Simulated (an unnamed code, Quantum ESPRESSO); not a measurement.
# Work function of Rh(111), 5 layers, part 2 of 5

How much energy does it take to lift an electron out of Rh(111), 5 layers, and how far do the settings matter?

Quantum ESPRESSO 7.5; plane-wave DFT, PBE, GBRV ultrasoft pseudopotentials; geometry and cross-check by the unnamed code with PAW datasets.

So far. Step 2 (Relaxation with the unnamed code):  Held were the atoms numbered 3; the forces quoted are those on the free ones.

### Step 3. SCF with pw.x

The work function is the vacuum level less the Fermi level, so the run needs a vacuum wide enough for a flat potential.

Level of this step: plane-wave DFT, PBE, GBRV ultrasoft pseudopotentials (Quantum ESPRESSO 7.5).

File scf.in:

```
&control
  prefix = 'scf'
  outdir = './out'
  pseudo_dir = './pseudo'
  calculation = 'scf'
  tprnfor = .true.
/
&system
  ibrav = 0
  nat = 5
  ntyp = 1
  ecutwfc = 40
  ecutrho = 200
  occupations = 'smearing'
  smearing = 'mv'
  degauss = 0.02
/
&electrons
  conv_thr = 1e-07
  mixing_beta = 0.4
  electron_maxstep = 120
  mixing_mode = 'local-TF'
/
ATOMIC_SPECIES
  Rh  102.9055  rh_pbe_v1.4.uspp.F.UPF
CELL_PARAMETERS angstrom
  2.68700576847903 -0.00000000002887 0.00000000000000
  1.34350288426451 2.32701525560373 0.00000000000000
  0.00000000000000 0.00000000000000 24.77572409170000
ATOMIC_POSITIONS crystal
  Rh  0.666666666667 0.666666666667 0.322361937684
  Rh  0.000000000000 -0.000000000000 0.410558521806
  Rh  0.333333333333 0.333333333333 0.500000000000
  Rh  0.666666666667 0.666666666667 0.589441464863
  Rh  0.000000000000 -0.000000000000 0.677638032810
K_POINTS automatic
  12 12 1 0 0 0
```

Run with:

```bash
OMP_NUM_THREADS=1 mpirun -n 4 pw.x -nk 4 -in scf.in > scf.out
```

The program printed:

```text
Program PWSCF v.7.5 starts
[citation notice left out]

     Parallel version (MPI & OpenMP), running on       4 processor cores
     Number of MPI processes:                 4
     Threads/MPI process:                     1

     MPI processes distributed on     1 nodes
[...]
Current dimensions of program PWSCF are:
     Max number of different atomic species (ntypx) = 10
     Max number of k-points (npk) =  40000
     Max angular momentum in pseudopotentials (lmaxx) =  4
     Message from routine setup:
     using ibrav=0 with symmetry is DISCOURAGED, use correct ibrav instead

     K-points division:     npool     =       4
     Subspace diagonalization in iterative solution of the eigenvalue problem:
     a serial algorithm will be used

     G-vector sticks info
     --------------------
     sticks:   dense  smooth     PW     G-vecs:    dense   smooth      PW
     Sum         361     283     91                50119    35679    6739

     Using Slab Decomposition

     bravais-lattice index     =            0
     lattice parameter (alat)  =       5.0777  a.u.
     unit-cell volume          =    1045.4200 (a.u.)^3
     number of atoms/cell      =            5
     number of atomic types    =            1
     number of electrons       =        75.00
     number of Kohn-Sham states=           46
     kinetic-energy cutoff     =      40.0000  Ry
     charge density cutoff     =     200.0000  Ry
     scf convergence threshold =      1.0E-07
     mixing beta               =       0.4000
     number of iterations used =            8  local-TF  mixing
     Exchange-correlation=  SLA  PW   PBX  PBC
                           (   1   4   3   4   0   0   0)

     celldm(1)=   5.077705  celldm(2)=   0.000000  celldm(3)=   0.000000
     celldm(4)=   0.000000  celldm(5)=   0.000000  celldm(6)=   0.000000

     crystal axes: (cart. coord. in units of alat)
               a(1) = (   1.000000  -0.000000   0.000000 )
               a(2) = (   0.500000   0.866025   0.000000 )
               a(3) = (   0.000000   0.000000   9.220570 )

     reciprocal axes: (cart. coord. in units 2 pi/alat)
               b(1) = (  1.000000 -0.577350  0.000000 )
               b(2) = (  0.000000  1.154701 -0.000000 )
               b(3) = ( -0.000000  0.000000  0.108453 )

     PseudoPot. # 1 for Rh read from file:
     ./pseudo/rh_pbe_v1.4.uspp.F.UPF
     Pseudo is Ultrasoft + core correction, Zval = 15.0
     Generated by new atomic code, or converted to UPF format
     Using radial grid of  969 points,  7 beta functions with:
                l(1) =   0
                l(2) =   0
                l(3) =   1
                l(4) =   1
                l(5) =   2
                l(6) =   2
                l(7) =   2
     Q(r) pseudized with  8 coefficients,  rinner =    1.200   1.200   1.200
                                                       1.200   1.200

     atomic species   valence    mass     pseudopotential
     Rh               15.00   102.90550     Rh( 1.00)

     12 Sym. Ops., with inversion, found ( 6 have fractional translation)

   Cartesian axes

     site n.     atom                  positions (alat units)
         1        Rh     tau(   1) = (   1.0000000   0.5773503   2.9723607  )
         2        Rh     tau(   2) = (   0.0000000   0.0000000   3.7855835  )
         3        Rh     tau(   3) = (   0.5000000   0.2886751   4.6102849  )
         4        Rh     tau(   4) = (   1.0000000   0.5773503   5.4349861  )
         5        Rh     tau(   5) = (   0.0000000   0.0000000   6.2482087  )

     number of k points=    19  Marzari-Vanderbilt smearing, width (Ry)=  0.0200
                       cart. coord. in units 2pi/alat
        k(    1) = (   0.0000000   0.0000000   0.0000000), wk =   0.0138889
        k(    2) = (   0.0000000   0.0962250   0.0000000), wk =   0.0833333
        k(    3) = (   0.0000000   0.1924501   0.0000000), wk =   0.0833333
        k(    4) = (   0.0000000   0.2886751   0.0000000), wk =   0.0833333
        k(    5) = (   0.0000000   0.3849002   0.0000000), wk =   0.0833333
        k(    6) = (   0.0000000   0.4811252   0.0000000), wk =   0.0833333
        k(    7) = (  -0.0000000  -0.5773503   0.0000000), wk =   0.0416667
        k(    8) = (   0.0833333   0.1443376   0.0000000), wk =   0.0833333
        k(    9) = (   0.0833333   0.2405626   0.0000000), wk =   0.1666667
        k(   10) = (   0.0833333   0.3367877   0.0000000), wk =   0.1666667
[...]
k(   19) = (   0.3333333  -0.5773503   0.0000000), wk =   0.0277778

     Dense  grid:    50119 G-vectors     FFT dimensions: (  24,  24, 216)

     Smooth grid:    35679 G-vectors     FFT dimensions: (  24,  24, 192)

     Initial potential from superposition of free atoms

     starting charge      72.4995, renormalised to      75.0000

     negative rho (up, down):  3.009E-01 0.000E+00
     Starting wfcs are   60 randomized atomic wfcs

     Self-consistent Calculation

     iteration #  1     ecut=    40.00 Ry     beta= 0.40
     Davidson diagonalization with overlap
     ethr =  1.00E-02,  avg # of iterations =  3.3

     negative rho (up, down):  3.069E-01 0.000E+00

     total energy              =    -856.03833509 Ry
     estimated scf accuracy    <       3.34138689 Ry

     iteration #  2     ecut=    40.00 Ry     beta= 0.40
[...]
negative rho (up, down):  3.181E-01 0.000E+00

[...]
total energy              =    -855.73565873 Ry
     estimated scf accuracy    <       0.95310679 Ry

     iteration #  3     ecut=    40.00 Ry     beta= 0.40
[...]
negative rho (up, down):  3.209E-01 0.000E+00

[...]
total energy              =    -855.88216070 Ry
     estimated scf accuracy    <       0.09504199 Ry

     iteration #  4     ecut=    40.00 Ry     beta= 0.40
[...]
negative rho (up, down):  3.222E-01 0.000E+00

[...]
total energy              =    -855.88658891 Ry
     estimated scf accuracy    <       0.02265160 Ry

     iteration #  5     ecut=    40.00 Ry     beta= 0.40
[...]
negative rho (up, down):  3.236E-01 0.000E+00

[...]
total energy              =    -855.88732201 Ry
     estimated scf accuracy    <       0.00260969 Ry

     iteration #  6     ecut=    40.00 Ry     beta= 0.40
[...]
negative rho (up, down):  3.219E-01 0.000E+00

[...]
total energy              =    -855.88722722 Ry
     estimated scf accuracy    <       0.00141826 Ry

     iteration #  7     ecut=    40.00 Ry     beta= 0.40
[...]
negative rho (up, down):  3.146E-01 0.000E+00

[...]
total energy              =    -855.88790889 Ry
     estimated scf accuracy    <       0.00220928 Ry

     iteration #  8     ecut=    40.00 Ry     beta= 0.40
[...]
negative rho (up, down):  3.117E-01 0.000E+00

[...]
total energy              =    -855.88616736 Ry
     estimated scf accuracy    <       0.00406352 Ry

     iteration #  9     ecut=    40.00 Ry     beta= 0.40
[...]
negative rho (up, down):  3.077E-01 0.000E+00

[...]
total energy              =    -855.88659225 Ry
     estimated scf accuracy    <       0.00016416 Ry

     iteration # 10     ecut=    40.00 Ry     beta= 0.40
[...]
negative rho (up, down):  3.072E-01 0.000E+00

[...]
total energy              =    -855.88657255 Ry
     estimated scf accuracy    <       0.00032324 Ry

     iteration # 11     ecut=    40.00 Ry     beta= 0.40
[...]
negative rho (up, down):  3.070E-01 0.000E+00

[...]
total energy              =    -855.88660666 Ry
     estimated scf accuracy    <       0.00000431 Ry

     iteration # 12     ecut=    40.00 Ry     beta= 0.40
[...]
negative rho (up, down):  3.068E-01 0.000E+00

[...]
total energy              =    -855.88660780 Ry
     estimated scf accuracy    <       0.00000177 Ry

     iteration # 13     ecut=    40.00 Ry     beta= 0.40
[...]
negative rho (up, down):  3.068E-01 0.000E+00

[...]
total energy              =    -855.88660816 Ry
     estimated scf accuracy    <       0.00000018 Ry

     iteration # 14     ecut=    40.00 Ry     beta= 0.40
[...]
negative rho (up, down):  3.068E-01 0.000E+00

[...]
End of self-consistent calculation

          k = 0.0000 0.0000 0.0000 (  4451 PWs)   bands (ev):

   -40.3949 -40.1886 -39.9280 -39.8428 -39.8428 -39.8254 -39.8254 -39.7633
   -39.7633 -39.5144 -39.5038 -39.4394 -39.4394 -39.4394 -39.4394  -0.9683
    -0.1028   0.5842   0.9118   0.9580   3.4070   3.5083   3.5939   3.5939
     3.7373   3.7373   3.7942   3.7942   3.9491   4.1670   4.1670   4.2116
     4.2116   5.1625   5.6337   5.6337   5.7422   5.7422   6.1805   6.1805
     6.7871   6.7871   6.9733   7.1115   7.1115   7.6139

          k = 0.0000 0.0962 0.0000 (  4411 PWs)   bands (ev):

   -40.3824 -40.1847 -39.9429 -39.8797 -39.8537 -39.8505 -39.8348 -39.8014
   -39.7709 -39.5106 -39.5033 -39.4759 -39.4749 -39.4483 -39.4482  -0.7260
     0.1308   0.7960   1.1378   1.1725   3.2305   3.3004   3.4456   3.6759
     3.7519   3.7685   3.8643   3.8702   3.9747   4.1097   4.1956   4.3150
     4.3872   4.7054   5.4319   5.4535   5.7823   5.7847   5.9559   6.1644
     6.1898   6.7937   6.8318   7.1260   8.0264   8.8350

          k = 0.0000 0.1925 0.0000 (  4413 PWs)   bands (ev):

   -40.3484 -40.1792 -40.0183 -39.9779 -39.9011 -39.8831 -39.8822 -39.8603
   -39.7919 -39.5785 -39.5779 -39.4992 -39.4945 -39.4726 -39.4726  -0.0740
     0.7163   1.2875   1.6399   1.7316   2.6923   3.0124   3.0685   3.2763
     3.6370   3.8411   4.0074   4.1155   4.1193   4.2849   4.3174   4.4803
     4.6377   4.8838   4.9450   5.2215   5.3378   5.5683   5.7771   6.2010
     6.3553   6.8020   7.1609   7.6726   9.2368  10.3843

          k = 0.0000 0.2887 0.0000 (  4465 PWs)   bands (ev):

   -40.3082 -40.2038 -40.1365 -40.1142 -39.9995 -39.9224 -39.9077 -39.8950
   -39.8212 -39.7097 -39.7063 -39.5058 -39.5057 -39.4905 -39.4883   0.6802
     1.1806   1.4481   1.8814   1.9545   2.3152   2.5385   2.9349   3.1613
     3.5621   3.8029   4.0874   4.1860   4.3773   4.5353   4.6623   4.7024
     4.9801   5.2345   5.2412   5.5940   5.6990   5.7811   6.0139   6.2808
     6.8041   6.8603   7.1991   8.5786  10.4471  11.9093

          k = 0.0000 0.3849 0.0000 (  4481 PWs)   bands (ev):

   -40.3296 -40.2958 -40.2532 -40.1757 -40.0547 -39.9612 -39.9431 -39.9295
   -39.8507 -39.8270 -39.8169 -39.5387 -39.5387 -39.4834 -39.4817   0.9520
     1.0277   1.2990   1.4255   1.7334   1.9712   2.1119   2.9302   3.3454
     3.7239   4.0122   4.0307   4.1011   4.6192   4.9152   5.4388   5.5371
     5.6367   6.0181   6.1584   6.2954   6.4834   6.4995   6.6584   6.7026
     6.8962   7.2497   7.5341   9.5201  11.6176  13.3795

          k = 0.0000 0.4811 0.0000 (  4477 PWs)   bands (ev):

   -40.4168 -40.3680 -40.3538 -40.1496 -40.0930 -39.9891 -39.9843 -39.9547
   -39.8964 -39.8737 -39.8725 -39.5627 -39.5626 -39.4785 -39.4773   0.6989
     0.8625   1.0606   1.1217   1.5237   1.6995   1.8056   2.7422   3.2812
     3.4911   3.8483   4.4079   4.5127   4.6699   5.4992   5.6393   6.1912
     6.4385   6.7981   6.9254   6.9850   7.0965   7.2697   7.3766   7.4164
     7.4761   8.3655   8.7445  10.3849  12.3240  14.6063

[...]
the Fermi energy is     6.6202 ev

!    total energy              =    -855.88660818 Ry
     estimated scf accuracy    <       0.00000003 Ry
     smearing contrib. (-TS)   =       0.00048134 Ry
     internal energy E=F+TS    =    -855.88708952 Ry

     The total energy is F=E-TS. E is the sum of the following terms:
     one-electron contribution =   -7896.17011122 Ry
     hartree contribution      =    3976.06121645 Ry
     xc contribution           =    -149.60134541 Ry
     ewald contribution        =    3213.82315066 Ry

     convergence has been achieved in  14 iterations

     negative rho (up, down):  3.068E-01 0.000E+00

     Forces acting on atoms (cartesian axes, Ry/au):

     atom    1 type  1   force =     0.00000000    0.00000000   -0.00015228
     atom    2 type  1   force =    -0.00000000   -0.00000000   -0.00000462
     atom    3 type  1   force =     0.00000000    0.00000000    0.00000000
     atom    4 type  1   force =     0.00000000    0.00000000    0.00000462
     atom    5 type  1   force =    -0.00000000   -0.00000000    0.00015228

     Total force =     0.000215     Total SCF correction =     0.000822
     SCF correction compared to forces is large: reduce conv_thr to get better values

[...]
=------------------------------------------------------------------------------=
   JOB DONE.
=------------------------------------------------------------------------------=
```

Read from the output:

| Item | Value |
| --- | --- |
| free energy | -11644.9305 eV |
| Fermi energy | 6.620 eV |

The run needed 14 iterations to bring the estimated error under 1e-07 Ry.

### Step 4. Potential by pp.x

The vacuum level is read from the electrostatic potential (plot_num = 11), averaged over planes.

File pot.in:

```
&inputpp
  prefix = 'scf'
  outdir = './out'
  filplot = 'pot.dat'
  plot_num = 11
/
```

Run with:

```bash
OMP_NUM_THREADS=1 mpirun -n 4 pp.x -in pot.in > pot.out
```

The program printed:

```text
[banner, memory and clock lines left out]
Program POST-PROC v.7.5 starts

          URL

     ./out/scf.save/

     IMPORTANT: XC functional enforced from input :
     Exchange-correlation= PBE
                           (   1   4   3   4   0   0   0)
     Any further DFT definition will be discarded
     Please, verify this is what you really want

     negative rho (up, down):  3.068E-01 0.000E+00

     Calling punch_plot, plot_num =  11
     Writing data to file  pot.dat
     Message from routine chdens:
     namelist plot not found or invalid, exiting
```

This step gave:

* work function of the upper face: 5.169 eV
* slope of the potential above: 2.77e-4 eV/Å
* upper vacuum line continued to the top atoms, over the Fermi level: 5.168 eV
* work function of the lower face: 5.169 eV
* slope of the potential below: -1.74e-4 eV/Å
* lower vacuum line continued to the bottom atoms, over the Fermi level: 5.168 eV

The potential energy, planar mean oscillates, so the rows of the table below give means over windows of 2.18 Å about each position, cut where the curve ends. Its maxima inside the range that stand out by 2 % of the span (Å: eV): 9.1: -0.675, 11.2: -0.654, 13.5: -0.655, 15.7: -0.676. Its minima: 8.0: -18.9, 10.2: -19.1, 12.4: -19.1, 14.6: -19.1, 16.7: -18.9.

Electrostatic potential energy of an electron; zero at the Fermi level. The potential energy, planar mean by z; means over each step:

```tsv
z (Å)	potential energy, planar mean (eV)
1.09	5.17
3.27	5.17
5.45	4.94
7.63	-8.69
9.81	-9.98
11.99	-9.89
14.17	-9.91
16.35	-9.77
18.53	3.14
20.71	5.16
22.89	5.17
```

Electrostatic potential energy in the ca plane at fractional y = 0.667, with atoms of Rh within 0.2 Å of it. With pseudopotentials it is smooth inside the atoms' cores, unlike the true potential.

Ten even steps from '0' (-50 eV) to '9' (5 eV), each cell a mean:
```
99986323688878899878887422588878899999999999
99984100489989999988985100379989999999999999
99984000379999999999985000279999999999999999
99985101489888999888986200379888999999999999
99997434788777898777887534688877899999999999
99999878898655788655789877898655799999999999
99999888998545788645789888998645789999999999
99998767898656888656888767898655799999999999
```
Columns run along c (16.0 Å, from fractional 0.23 to 0.88 of the cell; values clipped at the 3rd and 97th percentile), rows up along a (2.7 Å). Atoms in or near the plane, at fractional coordinates: Rh at (0.32, 0.67), Rh at (0.59, 0.67).

The vacuum is flat to 0.3 meV/Å, so its level is well defined. Inside the slab the curve depends on the local part of the pseudopotentials; only the vacuum level has a meaning of its own.

### Step 5. Macroscopic average

A running mean over one period damps the atomic wiggles and leaves the mean of this pseudopotential's potential.

File avg.in:

```
1
pot.dat
1.0
452
3
4.1459287696
```

Run with:

```bash
OMP_NUM_THREADS=1 average.x < avg.in > avg.out
```

The program printed:

```text
[banner, memory and clock lines left out]
Program AVERAGE v.7.5 starts

          URL

     Reading header from file  pot.dat
     Reading data from file  pot.dat
     Output written to file avg.dat

[...]
```

This step gave:

* average.x's running mean inside the slab, on the run's own zero: -3.222 eV
* mean potential by an exact Fourier window inside the slab, on the run's own zero: -3.222 eV

The potential energy (planar mean) oscillates, so the rows of the table below give means over windows of 2.19 Å about each position, cut where the curve ends. Its maxima inside the range that stand out by 2 % of the span (Å: eV): 9.1: -0.696, 11.3: -0.611, 13.5: -0.611, 15.7: -0.696. Its minima: 8.0: -18.9, 10.1: -19.1, 12.4: -19.1, 14.6: -19.2, 16.8: -18.9.

Electrostatic potential energy of an electron; zero at the Fermi level; window 2.1939 Å. The potential energy by z; means over each step:

```tsv
z (Å)	planar mean (eV)	running mean (eV)
1.09	5.17	5.17
3.29	5.17	5.17
5.48	4.92	4.36
7.67	-8.79	-7.10
9.86	-9.98	-9.92
12.05	-9.89	-9.83
14.24	-9.92	-9.87
16.43	-9.73	-9.32
18.62	3.55	1.87
20.81	5.16	5.15
23.00	5.17	5.17
```

Where the running mean is not flat inside, average.x's window, rounded to the grid, doesn't match the spacings there.

### Step 6. Valence density

plot_num = 0 writes the valence density.

File rho.in:

```
&inputpp
  prefix = 'scf'
  outdir = './out'
  filplot = 'rho.dat'
  plot_num = 0
/
```

Run with:

```bash
OMP_NUM_THREADS=1 mpirun -n 4 pp.x -in rho.in > rho.out
```

The program printed:

```text
[banner, memory and clock lines left out]
Program POST-PROC v.7.5 starts

          URL

     ./out/scf.save/

     IMPORTANT: XC functional enforced from input :
     Exchange-correlation= PBE
                           (   1   4   3   4   0   0   0)
     Any further DFT definition will be discarded
     Please, verify this is what you really want

     negative rho (up, down):  3.068E-01 0.000E+00

     Calling punch_plot, plot_num =   0
     Writing data to file  rho.dat
     Message from routine chdens:
     namelist plot not found or invalid, exiting
```

This step gave:

```
electrons by integration : 75.00 e
```

The valence density, planar mean oscillates, so the rows of the table below give means over windows of 2.01 Å about each position, cut where the curve ends. Its maxima inside the range that stand out by 2 % of the span (Å: e/Å³): 7.8: 1.91, 8.1: 1.91, 10.0: 1.92, 10.3: 1.91, 12.2: 1.91, 12.6: 1.91, 14.5: 1.91, 14.8: 1.92, 16.6: 1.91, 17.0: 1.91. Its minima: 8.0: 1.85, 9.1: 0.329, 10.2: 1.86, 11.2: 0.315, 12.4: 1.85, 13.5: 0.315, 14.6: 1.86, 15.7: 0.329, 16.7: 1.85.

Mean over planes. Valence density, planar mean against z; means over each step:

```tsv
z (Å)	valence density, planar mean (e/Å³)
3.01	1.3e-5
5.02	0.00255
7.03	0.644
9.04	1.03
11.05	1.00
13.06	1.05
15.07	1.12
17.08	1.10
19.09	0.0148
21.10	7.1e-5
```

Valence density in the ca plane at fractional y = 0.667, with atoms of Rh within 0.2 Å of it. It is the smooth field of the valence electrons, not physical close to the nuclei.

Values in e/Å³, 5 rows by 16 columns, each cell a mean:
```
0.0 1.0 4.7 0.6 0.5 0.3 0.4 0.4 3.0 3.1 0.4 0.4 0.1 0.0 0.0 0.0
0.0 2.1 5.0 1.0 0.3 0.2 0.3 0.3 3.9 3.8 0.3 0.3 0.1 0.0 0.0 0.0
0.0 0.9 4.4 0.6 0.5 0.3 0.5 0.4 2.8 2.9 0.4 0.4 0.1 0.0 0.0 0.0
0.0 0.2 0.6 0.4 1.2 0.5 1.2 0.6 0.5 0.5 0.6 1.1 0.1 0.0 0.0 0.0
0.0 0.2 0.6 0.4 1.3 0.5 1.1 0.6 0.5 0.5 0.6 1.1 0.1 0.0 0.0 0.0
```
Columns run along c (16.0 Å, from fractional 0.23 to 0.88 of the cell), rows up along a (2.7 Å). Atoms in or near the plane, at fractional coordinates: Rh at (0.32, 0.67), Rh at (0.59, 0.67).

The density integrates to 75.000 electrons, as the 75 of the input ask.

(Part 2 of 5 ends here.)

[Logs are printed without paths, hosts, clocks, repeated set-up lines and the standing remarks that a program may print on its own settings, such as how far it seeks lower states.]

[Hosts, paths, dates, database ids (printed as entryN), source tags and the programs' standing remarks are cut or masked in the printed files.]

[Maps of the electrostatic potential energy from the unnamed code leave out the sawtooth potential of an applied field or a dipole correction, so their vacuum need not be flat; planar profiles and work functions include it.]
